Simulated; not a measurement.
# BaTe (model cell, started as zinc blende): phonon inputs changed

Which inputs matter for the phonons of BaTe (model cell, started as zinc blende), and which break the run?

Calculated with an electronic-structure code; DFT PBEsol, scalar-relativistic, plane waves, norm-conserving pseudopotentials.

Most raw output is cut from this account.

The structure was built from a prototype and need not be the compound's stable phase.

## Step 1: Starting point

The structure is cubic, space group F-43m (No. 216). Conventional cell: a = 7.705 Å, b = 7.705 Å, c = 7.705 Å, α = 90.00°, β = 90.00°, γ = 90.00°. Ba has 4 Te at 3.34 Å nearest. Nearest to Te lie 4 Ba at 3.34 Å. Farther neighbours and most contacts between anions are not listed.

## Step 2: Modes at Γ

The cell comes from relaxations at this level that are not shown. The zone centre comes first: it holds the modes that light can see, as far as symmetry allows. The response to a homogeneous field gives the Born charges and the dielectric tensor, and its change with displacement the Raman tensors.

File input.yaml:

```yaml
crystal:
  lattice:
    - [0.0, 3.8525925626, 3.8525925626]
    - [3.8525925626, 0.0, 3.8525925626]
    - [3.8525925626, 3.8525925626, 0.0]
  atoms:
    - { symbol: Ba, position: [0.0, 0.0, 0.0] }
    - { symbol: Te, position: [0.25, 0.25, 0.25] }
kpoints:
  mp_grid: { grid: [6, 6, 6] }
hamiltonian:
  xc: pbesol
  pseudopotentials: { kind: nc }
scf:
  occupations: { method: fixed }
output:
  eigenvalues: true
phonons:
  method: dfpt
  dielectric: true
  rigid_motions: translations
  raman: true
```

The run is started by

```console
dft run input.yaml --threads 4 --pin off --max-ram 7168MiB --backend cpu --events-out ev --progress --plain --runs-dir out
```

Run time: 2.6 min. Hardware: 4 threads of Intel Xeon Platinum 8488C (Sapphire Rapids), shared host; peak memory 2.2 GiB.

This step gave:

```
gap on the k-mesh                                       : 2.504 eV
volume per atom                                         : 57.18 Å³
sum-rule residual before enforcement                    : 0.001410 eV/Å²
miss of the charge sum rule                             : 8.22e-4 e
estimated error of the dielectric tensor                : 0.01170
estimated error of the Born charges                     : 0.01857 e
point group                                             : -43m
highest optical mode at the zone centre (no LO-TO term) : 110.1 cm⁻¹
lowest optical zone-centre mode                         : 110.1 cm⁻¹
mean high-frequency dielectric constant                 : 4.077
largest Born charge (third of the trace)                : 2.044 e
mean static dielectric constant                         : 6.317
top of the zone-centre spectrum with the field          : 137.1 cm⁻¹
```

Without the LO-TO term. Patterns of degenerate modes are one choice out of their space. Modes at Γ, with each element's share of the kinetic energy:

| mode | frequency (cm⁻¹) | symmetry | Ba % | Te % |
| --- | --- | --- | --- | --- |
| 1 | 0.0 | acoustic | 52 | 48 |
| 2 | 0.0 | acoustic | 52 | 48 |
| 3 | 0.0 | acoustic | 52 | 48 |
| 4 | 110.1 | T2 | 48 | 52 |
| 5 | 110.1 | T2 | 48 | 52 |
| 6 | 110.1 | T2 | 48 | 52 |

Displacements in mode 6 (110.1 cm⁻¹), the largest set to 1:
```
Ba1  0.00 -0.47 -0.93
Te2  0.00  0.51  1.00
```

Before it was imposed, the acoustic sum rule was missed by 0.0014 eV/Å² and the charge sum rule by 8.2e-4 e. Small misses are needed for a sound result but don't prove that mesh and cutoff are converged. The lowest optical mode is real, 110 cm⁻¹.

## Step 3: Response at finite wavevector

Stability and thermal properties need the whole zone. Linear response on a 2×2×2 q mesh gives force constants as far as a supercell of that size would, and the tensors from the zone-centre run are typed in so that the long-range dipole term is interpolated apart.

input.yaml, the sections that differ from step 2:

```yaml
phonons:
  method: dfpt
  qmesh: [2, 2, 2]
  temperatures: { t_max: 1000, t_step: 50 }
  qpath:
    path:
      - [[0.0, 0.0, 0.0], [-0.5, -0.5, 0.0], [-0.375, -0.375, 0.25]]
      - [[-0.375, 0.0, 0.375], [0.0, 0.0, 0.0], [0.0, 0.0, 0.5], [-0.5, -0.25, 0.25], [-0.5, -0.5, 0.0]]
    npoints: 10
  non_analytic_term:
    high_frequency_dielectric_tensor: [[4.0769, 0.0, 0.0], [0.0, 4.0769, 0.0], [0.0, 0.0, 4.0769]]
    born_effective_charges:
      - { species: Ba, tensor: [[2.0436, 0.0, 0.0], [0.0, 2.0436, 0.0], [0.0, 0.0, 2.0436]] }
      - { species: Te, tensor: [[-2.0436, 0.0, 0.0], [0.0, -2.0436, 0.0], [0.0, 0.0, -2.0436]] }
    source: "zone-centre run at this cell"
# crystal, kpoints, hamiltonian, scf, output: as in step 2
```

It took 47 s on 4 threads; peak memory 1.8 GiB; 3 min of CPU time.

Numbers from this step:

* sum-rule residual before enforcement: 1.18e-4 eV/Å²
* lowest frequency on the path: 0 cm⁻¹
* highest frequency on the path or at a solved wavevector: 137.1 cm⁻¹
* mean frequency: 75.5 cm⁻¹
* Debye temperature (second moment): 157 K
* logarithmic mean frequency: 61.7 cm⁻¹
* lowest mode on the q mesh (acoustic modes at Γ apart): 14.77 cm⁻¹
* zero-point energy per atom: 14.04 meV
* heat capacity at 300 K: 24.60 J/(mol atoms K)
* vibrational entropy at 300 K: 55.47 J/(mol atoms K)

Frequencies (cm⁻¹) solved at each irreducible wavevector; negative means imaginary. Frequencies by wavevector, by row:

| q in reciprocal lattice units | star | mode 1 | mode 2 | mode 3 | mode 4 | mode 5 | mode 6 |
| --- | --- | --- | --- | --- | --- | --- | --- |
| 0 0 0 | 1 | 0 | 0 | 0 | 110.1 | 110.1 | 110.1 |
| 0 0 -0.5 | 4 | 14.8 | 14.8 | 82.1 | 108.4 | 109.1 | 109.1 |
| 0 -0.5 -0.5 | 3 | 28.8 | 28.8 | 93.9 | 99.5 | 106.9 | 106.9 |

Symmetry leaves 3 wavevectors to solve. The lowest mode among them, the acoustic zeros apart, lies at q = (0, 0, -0.5) and is real, 14.8 cm⁻¹.

## Step 4: Test: three SCF iterations

The change under test: three SCF iterations. The ground state may not be reached. Against the base run the input also has no typed dielectric and Born tensors and no q mesh.

input.yaml, the sections that differ from step 3:

```yaml
scf:
  occupations: { method: fixed }
  max_iter: 3
phonons:
  method: dfpt
# crystal, kpoints, hamiltonian, output: as in step 3
```

Elapsed: 5.4 s, on 4 threads; peak memory 0.67 GiB.

The run stopped without converging, so none of its numbers is a property of the system.

The program's message: “did not converge after 3 iterations: dr2 = 2.38e-2 (threshold 1.00e-10), under the density mixer `msr1`, which `scf.mixing.algorithm: auto` chose by the deck's other keys (type `scf.mixing.algorithm: …”

The fault put into the input: too few SCF iterations.

## Step 5: Test: symmetry off

The change under test: symmetry off. The result should not change, only the cost. Against the base run the input also has no typed dielectric and Born tensors and no q mesh.

Changes to input.yaml since step 4:

```diff
@@ -8,2 +8,3 @@
     - { symbol: Te, position: [0.25, 0.25, 0.25] }
+  symmetry: { detect: false }
 kpoints:
@@ -15,3 +16,2 @@
   occupations: { method: fixed }
-  max_iter: 3
 output:
```

Elapsed: 95 s, on 4 threads; peak memory 3.5 GiB.

This step gave:

```yaml
sum_rule_residual_before_enforcement: 5.72e-4 eV/Å²
```

Without the LO-TO term. Patterns of degenerate modes are one choice out of their space. Modes at Γ, with each element's share of the kinetic energy:

(Unchanged from step 2.)

With symmetry off the modes at Γ move by less than 0.1 cm⁻¹.

## Step 6: Test: a typed displacement of 0.01 Å

The change under test: a typed displacement of 0.01 Å. A short step drowns in force noise and a long one picks up anharmonic terms. Against the base run the input also has finite displacements, to which this key belongs, in place of linear response, in a 2×2×2 supercell and no typed dielectric and Born tensors.

input.yaml, the sections that differ from step 5:

```yaml
crystal:
  lattice:
    - [0.0, 3.8525925626, 3.8525925626]
    - [3.8525925626, 0.0, 3.8525925626]
    - [3.8525925626, 3.8525925626, 0.0]
  atoms:
    - { symbol: Ba, position: [0.0, 0.0, 0.0] }
    - { symbol: Te, position: [0.25, 0.25, 0.25] }
phonons:
  method: fd
  supercell: [2, 2, 2]
  temperatures: { t_max: 1000, t_step: 50 }
  qpath:
    path:
      - [[0.0, 0.0, 0.0], [-0.5, -0.5, 0.0], [-0.375, -0.375, 0.25]]
      - [[-0.375, 0.0, 0.375], [0.0, 0.0, 0.0], [0.0, 0.0, 0.5], [-0.5, -0.25, 0.25], [-0.5, -0.5, 0.0]]
    npoints: 10
  amplitude: 0.01
# kpoints, hamiltonian, scf, output: as in step 5
```

Elapsed: 2.9 min, on 4 threads; peak memory 5.2 GiB.

Numbers from this step:

```
atoms in the supercell                   : 16
sum-rule residual before enforcement     : 1.99e-4 eV/Å²
miss of the charge sum rule              : 9.23e-6 e
mean high-frequency dielectric constant  : 4.075
largest Born charge (third of the trace) : 2.043 e
```

Without the LO-TO term. Patterns of degenerate modes are one choice out of their space. The modes at Γ (shares of kinetic energy by element, %):

(Unchanged from step 2.)

With finite displacements and a typed displacement of 0.01 Å in place of linear response, the modes at Γ move by less than 0.1 cm⁻¹.

## Step 7: What came out

```
highest optical mode at the zone centre (no LO-TO term), base                           : 110 cm⁻¹
lowest optical zone-centre mode, base                                                   : 110 cm⁻¹
highest optical mode at the zone centre (no LO-TO term), symmetry off                   : 110 cm⁻¹
lowest optical zone-centre mode, symmetry off                                           : 110 cm⁻¹
highest optical mode at the zone centre (no LO-TO term), a typed displacement of 0.01 Å : 110 cm⁻¹
lowest optical zone-centre mode, a typed displacement of 0.01 Å                         : 110 cm⁻¹
```

In words: With three SCF iterations the run did not converge: too few SCF iterations. With symmetry off the modes at Γ move by less than 0.1 cm⁻¹. With finite displacements and a typed displacement of 0.01 Å in place of linear response, the modes at Γ move by less than 0.1 cm⁻¹. The program warns that the interpolation holds no quadrupole term, so branches close to Γ can be off in this crystal. Spin-orbit coupling is left out, which can matter for the heavy elements here. The starting cell was built on a prototype and not taken from a measurement, so the phase need not exist. These are harmonic frequencies at zero temperature: anharmonic shifts, linewidths and thermal expansion are left out.

[Logs are printed without paths, hosts, clocks, repeated set-up lines and the standing remarks that a program may print on its own settings, such as how far it seeks lower states.]

[Hosts, paths, dates, database ids (printed as entryN), source tags and the programs' standing remarks are cut or masked in the printed files.]
